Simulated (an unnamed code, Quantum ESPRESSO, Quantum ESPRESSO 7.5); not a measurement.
# Band edges of 1T-HfSSe, 1 layer under strain

How do the band edges of 1T-HfSSe, 1 layer move against the vacuum when the sheet is stretched?

Method: plane-wave DFT, PBE, GBRV ultrasoft pseudopotentials (geometry by the unnamed code with PAW datasets; geometry under PBE), in Quantum ESPRESSO 7.5.

## 1. Starting point

The cell holds 3 atoms: 1 Se, 1 Hf and 1 S. Its edges and angles: a = 3.700 Å, b = 3.700 Å, c = 18.362 Å, α = 90.0°, β = 90.0°, γ = 120.0°. It derives from HfSSe. Vacuum lies along c.

This sheet is a model structure: its symmetry is held, and its stability is not tested here.

## 2. Geometry from the unnamed code

The geometry comes first, from a plane-wave PAW code, so that the later runs on this slab share one structure.

File input.yaml:

```yaml
crystal:
  lattice:
    - [3.7, 0.0, 0.0]
    - [-1.85, 3.204293994, 0.0]
    - [0.0, 0.0, 18.3621215752]
  atoms:
    - { symbol: Se, position: [0.6666666667, 0.3333333333, 0.408449534] }
    - { symbol: Hf, position: [0.0, 0.0, 0.5066088195] }
    - { symbol: S, position: [0.3333333333, 0.6666666667, 0.591550466] }
kpoints:
  mp_grid: { grid: [12, 12, 1] }
hamiltonian:
  xc: pbe
scf:
  occupations: { method: fermi_dirac, width: 0.05 }
  convergence: { dr2_threshold: 1.0e-08 }
efield:
  axis: 3
  dipole_correction: true
  ramp_position: 0.97
  ramp_width: 0.04
relax:
  f_tol: 0.01
  cell: { fix: [c, alpha, beta] }
output:
  write_potential: true
  write_density: true
  volumetric_format: npy
```

Launch:

```sh
> dft run input.yaml --threads 2 --pin off --max-ram 4096MiB --backend cpu --events-out ev --progress --plain --runs-dir out
```

Numbers of over 12 decimals in the logs are rounded to 6 here.

The log of the run:

```text
Warning: relax.cell: scf.convergence.dr2_threshold = 1e-8 eV is looser than the 3e-10 eV advised for a relaxation that steers and ends on the stress (1e-10 eV for each atom of the cell: 3). What an SCF threshold leaves in a stress goes as its square root, and in the free energy as the threshold itself, and one threshold admits the most on a small cell: [figures from the program's tests cut] Set scf.convergence.dr2_threshold to 3e-10 eV or tighter. The threshold is an SCF's pass mark: one that does not reach it within its budget of iterations ends unconverged, or closes short of it on a stop that the run arms, and scf.convergence.dr2_threshold's page says what that costs each kind of run
Engine: dft, aarch64-unknown-linux-gnu
Pseudopotentials: kind: paw
Pseudopotential: Se, paw, valence charge 16, recommended cutoff 420 eV (normal), Se.paw
Pseudopotential: Hf, paw, valence charge 26, recommended cutoff 420 eV (normal), Hf.paw
Pseudopotential: S, paw, valence charge 6, recommended cutoff 420 eV (normal), S.paw
Functional definition: PBE
  parameter kappa = 0.804
  parameter beta = 0.066725
  exchange = pbe_x(kappa = kappa, mu = beta*pi^2/3)
  correlation = pbe_c(beta = beta)
Crystal: 3 atoms, lattice volume = 217.699 Å³
Basis set: ecut = 420 eV, 4249 PW (Γ), exchange–correlation on 50×50×250 points (8 copies of the dense FFT grid, shifted against one another)
Bands: 29, of which v1, the nominal top of the filled ones, is band 24 counted from 1 (23 counted from 0)
Symmetry: 6 space group operations
Space group: P3m1 (ITA 156), of the structure as read, at distance tolerance 6.0e-5 Å
k-points: 19 of 144 (time reversal used)
Non-local potential: Se, projectors of the file, l = 0: 2, l = 1: 2, l = 2: 3, l = 3: 1
Non-local potential: Hf, projectors of the file, l = 0: 3, l = 1: 2, l = 2: 2, l = 3: 3
Non-local potential: S, projectors of the file, l = 0: 2, l = 1: 2, l = 2: 2
PAW form: soft (Blöchl's): semilocal exchange-correlation on the pseudo side does not see the compensation charge
PAW one-centre angular grid: Se, 590 points (default); XC on 64 Gauss nodes
PAW one-centre angular grid: Hf, 590 points (default); XC on 64 Gauss nodes
PAW one-centre angular grid: S, 110 points (default); XC on 64 Gauss nodes
Initial density: superposition of atomic densities (neutral atoms: chi_scale 0, normalization atom), corrected by the library's trained network
Initial wavefunctions: pseudopotential atomic-orbital guess
Functional: x = pbe(κ = 0.804, μ = 0.219515), c = pbe(β = 0.066725)
SCF iter   1: F=—  HF=-22096.583761 eV  |F-HF|=—  |Δ(HF+E_count)|=         —  Δρ=1.59e-3  dr2=4.71e-2  ethr=1.77e-3  p=-0.028 e·Å  D=-2.30e-2 V/Å  ΔV_dip=0.42 eV  dr2_dipole=1.44e-2  V_vac-E_F(+/−)=5.55/5.13 eV  ⟨swp⟩=7.6  Hψ=2424  notcnv=0
efield: sawtooth ramp at fractional position 0.9700 (set: `efield.ramp_position`, or a place that a band, a saddle search or an elastic batch's reference lends), width 0.0400; the density the first Hamiltonian is built on has a dipole p = -0.028 e·Å; the dipole correction subtracts the counter field D = -2.30e-2 V/Å, which shifts the + side's vacuum level by +0.42 eV against the − side's; the planar-averaged density in the ramp window peaks in size at 4.5e-5 e/Å³
preconditioner: auto → Resta (q_TF=auto, 2.121 Å⁻¹)  ε∞=2.4  [insulator: Δε(μ)=0.400 eV  Ē_g=11.758 eV  σ=0.050 eV  W_gap=0.96  n_scr=42 (ndim 8)  ℏωp=13.8 eV  f_vac=0.648  D(μ)=0.03/eV (n_scr^D=0)  ε∞_Penn≈2.4  vacuum switching on, ρ_ref=1.0e-2 e/Å³]
SCF iter   2: F=—  HF=-22096.588730 eV  |F-HF|=—  |Δ(HF+E_count)|=   4.97e-3  Δρ=2.38e-3  dr2=8.75e-2  ethr=9.81e-5  p=0.013 e·Å  D=1.10e-2 V/Å  ΔV_dip=-0.20 eV  dr2_dipole=2.68e-2  V_vac-E_F(+/−)=5.29/5.49 eV  ⟨swp⟩=3.1  Hψ=971  notcnv=0  defer=3
SCF iter   3: F=—  HF=-22096.578059 eV  |F-HF|=—  |Δ(HF+E_count)|=   1.07e-2  Δρ=4.35e-4  dr2=4.75e-4  ethr=9.81e-5  p=-0.010 e·Å  D=-8.72e-3 V/Å  ΔV_dip=0.16 eV  dr2_dipole=4.68e-5  V_vac-E_F(+/−)=5.48/5.32 eV  ⟨swp⟩=2.4  Hψ=724  notcnv=0  defer=3
SCF iter   4: F=—  HF=-22096.578533 eV  |F-HF|=—  |Δ(HF+E_count)|=   4.73e-4  Δρ=1.44e-4  dr2=8.00e-5  ethr=9.89e-7  p=-0.009 e·Å  D=-7.48e-3 V/Å  ΔV_dip=0.14 eV  dr2_dipole=2.87e-8  V_vac-E_F(+/−)=5.49/5.36 eV  ⟨swp⟩=2.3  Hψ=915  notcnv=0  defer=3
SCF iter   5: F=—  HF=-22096.578584 eV  |F-HF|=—  |Δ(HF+E_count)|=   5.11e-5  Δρ=6.19e-5  dr2=2.26e-5  ethr=1.67e-7  p=-0.009 e·Å  D=-7.13e-3 V/Å  ΔV_dip=0.13 eV  dr2_dipole=2.34e-7  V_vac-E_F(+/−)=5.49/5.36 eV  ⟨swp⟩=2.2  Hψ=868  notcnv=0  defer=3
SCF iter   6: F=—  HF=-22096.578584 eV  |F-HF|=—  |Δ(HF+E_count)|=   9.90e-8  Δρ=2.06e-5  dr2=7.43e-7  ethr=4.71e-8  p=-0.009 e·Å  D=-7.14e-3 V/Å  ΔV_dip=0.13 eV  dr2_dipole=4.18e-10  V_vac-E_F(+/−)=5.50/5.36 eV  ⟨swp⟩=2.5  Hψ=786  notcnv=0  defer=3
SCF iter   7: F=—  HF=-22096.578556 eV  |F-HF|=—  |Δ(HF+E_count)|=   2.75e-5  Δρ=6.58e-6  dr2=1.28e-7  ethr=1.55e-9  p=-0.009 e·Å  D=-7.09e-3 V/Å  ΔV_dip=0.13 eV  dr2_dipole=1.91e-9  V_vac-E_F(+/−)=5.50/5.37 eV  ⟨swp⟩=2.0  Hψ=876  notcnv=0  defer=3
SCF iter   8: F=-22096.578556 eV  HF=-22096.578556 eV  |F-HF|=3.11e-8  |Δ(HF+E_count)|=   1.35e-7  Δρ=1.75e-6  dr2=5.36e-9  ethr=2.08e-11  p=-0.009 e·Å  D=-7.08e-3 V/Å  ΔV_dip=0.13 eV  dr2_dipole=1.49e-12  V_vac-E_F(+/−)=5.50/5.37 eV  ⟨swp⟩=7.8  Hψ=4031  notcnv=0
SCF 1 converged in 8 iterations: F = -22096.578556 eV  dr2 = 5.36e-9
  greatest PAW one-centre occupation: 1.000 electrons in one spin orbital (limit 2), on the Se atom at site 0 (counted from 0), in its partial waves of l = 2
relax step   1: F+E_penalty+E_count = -22096.57855646 eV  Δ(F+E_penalty+E_count) = +0.000e0 eV  max|allowed force component| = 1.717e0 eV/Å  Δτ_max = 0.0000 Å  P = -2.435 GPa  Ω = 217.699 Å³  fix = [c, alpha, beta]  reactions: c -4.176 GPa  (8 SCF iters, accepted)
Crystal: 3 atoms, lattice volume = 216.448 Å³
Initial density: handed on by an earlier stage of this run
Initial wavefunctions: those handed on with the density
iter 1 solved again at ethr=5.41e-4 eV; its pass at ethr=3.10e-3 eV (dr2=2.60e-1 eV) is discarded
SCF iter   1: F=—  HF=-22096.917036 eV  |F-HF|=—  |Δ(HF+E_count)|=         —  Δρ=6.02e-3  dr2=2.79e-1  ethr=5.41e-4  p=-0.008 e·Å  D=-7.07e-3 V/Å  ΔV_dip=0.13 eV  dr2_dipole=1.30e-5  V_vac-E_F(+/−)=5.64/5.51 eV  ⟨swp⟩=1.5  Hψ=2781  notcnv=0
[...]
SCF iter   5: F=—  HF=-22096.869965 eV  |F-HF|=—  |Δ(HF+E_count)|=   1.21e-5  Δρ=5.46e-5  dr2=6.28e-6  ethr=1.34e-7  p=0.001 e·Å  D=6.42e-4 V/Å  ΔV_dip=-0.01 eV  dr2_dipole=1.91e-7  V_vac-E_F(+/−)=5.41/5.42 eV  ⟨swp⟩=2.4  Hψ=716  notcnv=0
SCF iter   6: F=—  HF=-22096.869943 eV  |F-HF|=—  |Δ(HF+E_count)|=   2.23e-5  Δρ=1.68e-5  dr2=5.47e-7  ethr=1.31e-8  p=0.001 e·Å  D=5.34e-4 V/Å  ΔV_dip=-0.01 eV  dr2_dipole=5.07e-9  V_vac-E_F(+/−)=5.41/5.42 eV  ⟨swp⟩=2.6  Hψ=939  notcnv=0
SCF iter   7: F=—  HF=-22096.869943 eV  |F-HF|=—  |Δ(HF+E_count)|=   3.79e-7  Δρ=5.17e-6  dr2=4.64e-8  ethr=1.14e-9  p=0.001 e·Å  D=5.06e-4 V/Å  ΔV_dip=-0.01 eV  dr2_dipole=4.19e-11  V_vac-E_F(+/−)=5.41/5.42 eV  ⟨swp⟩=2.1  Hψ=828  notcnv=0
SCF iter   8: F=-22096.869943 eV  HF=-22096.869943 eV  |F-HF|=4.46e-9  |Δ(HF+E_count)|=   5.18e-8  Δρ=1.04e-6  dr2=2.00e-9  ethr=2.08e-11  p=0.001 e·Å  D=4.96e-4 V/Å  ΔV_dip=-0.01 eV  dr2_dipole=1.37e-10  V_vac-E_F(+/−)=5.41/5.42 eV  ⟨swp⟩=9.1  Hψ=3777  notcnv=0
SCF 3 converged in 8 iterations: F = -22096.869943 eV  dr2 = 2.00e-9
relax step   3: F+E_penalty+E_count = -22096.86994318 eV  Δ(F+E_penalty+E_count) = -1.211e-2 eV  max|allowed force component| = 6.366e-2 eV/Å  Δτ_max = 0.0256 Å  P = -0.081 GPa  Ω = 219.091 Å³  energy of the carried Pulay correction = -5.550e-5 eV  fix = [c, alpha, beta]  reactions: c -0.106 GPa  (8 SCF iters, accepted)
[...]
relax step   4: F+E_penalty+E_count = -22096.87019535 eV  Δ(F+E_penalty+E_count) = -2.522e-4 eV  max|allowed force component| = 1.008e-2 eV/Å  Δτ_max = 0.0042 Å  P = -0.003 GPa  Ω = 218.973 Å³  energy of the carried Pulay correction = -5.081e-5 eV  fix = [c, alpha, beta]  reactions: c -0.007 GPa  (7 SCF iters, accepted)
[...]
relax step   5: F+E_penalty+E_count = -22096.87019888 eV  Δ(F+E_penalty+E_count) = -3.526e-6 eV  max|allowed force component| = 1.829e-3 eV/Å  Δτ_max = 0.0006 Å  P = +0.001 GPa  Ω = 218.994 Å³  energy of the carried Pulay correction = -5.165e-5 eV  fix = [c, alpha, beta]  reactions: c -0.001 GPa  (5 SCF iters, accepted)
Initial wavefunctions: pseudopotential atomic-orbital guess (no wavefunctions were taken with the density)
iter 1 solved again at ethr=1.50e-7 eV; its pass at ethr=3.10e-3 eV (dr2=7.19e-5 eV) is discarded
SCF iter   1: F=—  HF=-22096.867927 eV  |F-HF|=—  |Δ(HF+E_count)|=         —  Δρ=1.11e-4  dr2=5.65e-7  ethr=1.50e-7  p=0.002 e·Å  D=1.27e-3 V/Å  ΔV_dip=-0.02 eV  dr2_dipole=1.00e-10  V_vac-E_F(+/−)=5.40/5.42 eV  ⟨swp⟩=4.1  Hψ=4223  notcnv=0
efield: sawtooth ramp at fractional position 0.9700 (set: `efield.ramp_position`, or a place that a band, a saddle search or an elastic batch's reference lends), width 0.0400; the density the first Hamiltonian is built on has a dipole p = 0.002 e·Å; the dipole correction subtracts the counter field D = 1.27e-3 V/Å, which shifts the + side's vacuum level by -0.02 eV against the − side's; the planar-averaged density in the ramp window peaks in size at 7.8e-6 e/Å³
SCF iter   2: F=—  HF=-22096.869400 eV  |F-HF|=—  |Δ(HF+E_count)|=   1.47e-3  Δρ=5.55e-5  dr2=1.58e-7  ethr=1.18e-9  p=0.002 e·Å  D=1.28e-3 V/Å  ΔV_dip=-0.02 eV  dr2_dipole=7.30e-11  V_vac-E_F(+/−)=5.40/5.42 eV  ⟨swp⟩=3.2  Hψ=1152  notcnv=0
SCF iter   3: F=—  HF=-22096.870175 eV  |F-HF|=—  |Δ(HF+E_count)|=   7.75e-4  Δρ=1.16e-5  dr2=5.82e-8  ethr=3.29e-10  p=0.002 e·Å  D=1.27e-3 V/Å  ΔV_dip=-0.02 eV  dr2_dipole=6.41e-11  V_vac-E_F(+/−)=5.40/5.42 eV  ⟨swp⟩=3.2  Hψ=1109  notcnv=0
SCF iter   4: F=-22096.870259 eV  HF=-22096.870256 eV  |F-HF|=2.94e-6  |Δ(HF+E_count)|=   8.11e-5  Δρ=1.24e-6  dr2=1.31e-9  ethr=2.08e-11  p=0.002 e·Å  D=1.27e-3 V/Å  ΔV_dip=-0.02 eV  dr2_dipole=8.32e-11  V_vac-E_F(+/−)=5.40/5.42 eV  ⟨swp⟩=9.9  Hψ=4327  notcnv=0
SCF 6 converged in 4 iterations: F = -22096.870259 eV  dr2 = 1.31e-9
relax step   6: F+E_penalty+E_count = -22096.87025900 eV  Δ(F+E_penalty+E_count) = -6.012e-5 eV  max|allowed force component| = 1.822e-3 eV/Å  Δτ_max = 0.0000 Å  P = +0.002 GPa  Ω = 218.994 Å³  fix = [c, alpha, beta]  reactions: c +0.000 GPa  stress off target by 2.81e-3 GPa on what of the cell is left free  SCF on the basis re-selected at this cell (its energy is not comparable with the rows above)  (4 SCF iters)
basis re-selected at this cell: Δ(F+E_penalty+E_count) = -6.012e-5 eV, ΔP = +0.001 GPa vs the last step (what re-selecting the basis moved, of the pressure what is left beyond the Pulay correction that the steps carried, after the strain that the cell walked since its last selection, with what the two solves' SCF thresholds leave and, on support functions, any second-order correction that the steps lacked; it is no m [...]
WARN: The input density's exchange-correlation potential varies sharply where the density is thin. Do not read a vacuum level from v_tot or v_xc, or from such a field of the output density. On a cell that repeats whose density bears no net charge and no dipole along the vacuum's axis use v_es (v_loc + v_h of the components); under efield.dipole_correction with no amplitude use v_es + v_field, which holds any external [...]
SCF converged after 4 iterations
Free energy (F): -22096.870259 eV
Harris-Foulkes:  -22096.870256 eV  (|F-HF|=2.94e-6)
Internal energy: -22096.870248 eV  (E = F + TS)
E sigma→0 (E₀):  -22096.870254 eV
Entropy (-TS):   -0.000011 eV (-0.004 meV/atom)
Fermi energy:    -0.287388 eV
Dipole field:    D = 0.001262 V/Å  (p = 0.001527 e·Å, saw-weighted, corrected)
Work function:   Φ+ = 5.3969 eV   Φ− = 5.4201 eV
Levels:          The Fermi level and band energies are counted from a zero that moves with the ramp; work functions are not
--- Per-component energies (eV) ---
  E_band       = -1061.879439
  E_kinetic    = 645.014657
  E_local      = -41901.398580  (includes V_loc(G=0)·N_el)
  E_nonlocal   = -1811.822272
  E_hartree    = 20408.406465
  E_xc         = -500.752484
  E_vxc        = -450.918023  (∫ρ·V_xc dr)
  E_paw        = -9437.686218  (= ΣΔE_a)
  E_vpaw       = 1640.423465  (= ΣTr[D̂ρ^β])
  E_aug_tail   = -0.000586  (compensation charges beyond the density's cutoff)
  E_efield     = 0.000001  (sawtooth field / dipole correction)
  E_vefield    = 0.003981  (∫n·V_field dr)
  E_ewald      = 10501.368769
  E_smearing   = -0.000011  (= −TS)
  E_closure    = -0.000000  (closes the sum)
  Σ components = -22096.870259   (vs F -22096.870259, Δ=0.00e0)
--- Forces (eV/Å), atoms counted from 1 ---
  atom   1  Se     0.00000000     0.00000000    -0.00105104
  atom   2  Hf    -0.00000000    -0.00000000     0.00182192
  atom   3  S     -0.00000000    -0.00000000    -0.00077015
  max |Σ_I F_I| component: 7.23e-7 eV/Å
--- Stress (GPa, compression-positive) ---
        0.002810       0.000000       0.000000
        0.000000       0.002810       0.000000
        0.000000       0.000000       0.000493
  P = ⅓ Tr σ = 0.0020 GPa (0.020 kbar)
--- Band table (eV; the first three rows and the last of 19) ---
  k-point 0: bands = [... 20 lower, -3.5175, -1.8521, -0.6797, -0.6797, 0.9465, 0.9465, 1.5635, 3.8691, ... 1 higher]
  k-point 1: bands = [... 20 lower, -3.4843, -1.7072, -1.2335, -0.8992, 0.9746, 1.2082, 1.7599, 3.9692, ... 1 higher]
  k-point 2: bands = [... 20 lower, -3.4056, -2.3110, -1.4524, -1.2897, 0.8073, 1.7068, 2.1180, 3.6139, ... 1 higher]
  k-point 18: bands = [... 20 lower, -4.1599, -2.8903, -2.7911, -2.6972, 1.6483, 2.2354, 2.5127, 4.4892, ... 1 higher]
--- Relaxed structure (5 steps of the walk, 5 accepted, 1 SCFs on fresh bases) ---
  F+E_penalty+E_count = -22096.87025900 eV   max|allowed force component| = 1.822e-3 eV/Å   (the final SCF, on the basis selected at the relaxed cell)
  cell:  # Å, volume = 218.9944 Å³
    - [3.710989, 8.133785522364241e-19, 0]
    - [-1.855495, 3.213811, 0]
    - [0, 0, 18.3621215752]
  atoms:
    - { symbol: Se, position: [0.666667, 0.333333, 0.417863] }
    - { symbol: Hf, position: [0, 0, 0.506499] }
    - { symbol: S, position: [0.333333, 0.666667, 0.582246] }
```

The job ended after 24 s (2 threads of Arm Neoverse V2, shared host; peak memory 0.49 GiB; 48 s of CPU time).

The steps of the relaxation:

```
step  energy less that of the first step (eV)  largest force component (eV/Å)  pressure (GPa)  volume (Å³)
   1                                   0.0000                          1.7168           -2.44       217.70
   2                                  -0.2793                          0.3906            0.72       216.45
   3                                  -0.2914                          0.0637           -0.08       219.09
   4                                  -0.2916                          0.0101            0.00       218.97
   5                                  -0.2916                          0.0018            0.00       218.99
  6*                                  -0.2917                          0.0018            0.00       218.99
```

Relaxation steps marked * repeat the geometry before them on a plane-wave basis chosen anew for their cell, so energy and pressure can jump there.

```
cell as run  before  after  change
      a (Å)   3.700  3.711  +0.3 %
      b (Å)   3.700  3.711  +0.3 %
```

The atoms that moved most (Å, along periodic axes as changes of fractional coordinates times the final cell, across vacuum about the mean position):

```
atom     dx     dy      dz  length
 Se1  0.000  0.000   0.173   0.173
  S3  0.000  0.000  -0.171   0.171
```

Final coordinates:

```xyz
3
Lattice="3.7110 0.0000 0.0000 -1.8555 3.2138 0.0000 0.0000 0.0000 18.3621" Properties=species:S:1:pos:R:3
Se    1.8555    1.0713    7.6729
Hf    0.0000    0.0000    9.3004
S     0.0000    2.1425   10.6913
```

Read from the output:

* free energy: -22096.8703 eV
* Fermi energy: -0.2874 eV
* gap by band count: 0.8373 eV
* symmetry operations: 6
* dipole along the normal: 0.001527 e·Å
* vacuum level at the upper face over a Fermi level inside the gap: 5.397 eV
* vacuum level at the lower face over a Fermi level inside the gap: 5.420 eV

(Part 1 of 2 ends here.)

[Logs are printed without paths, hosts, clocks, repeated set-up lines and the standing remarks that a program may print on its own settings, such as how far it seeks lower states.]

[Hosts, paths, dates, database ids (printed as entryN), source tags and the programs' standing remarks are cut or masked in the printed files.]

[Maps of the electrostatic potential energy from the unnamed code leave out the sawtooth potential of an applied field or a dipole correction, so their vacuum need not be flat; planar profiles and work functions include it.]
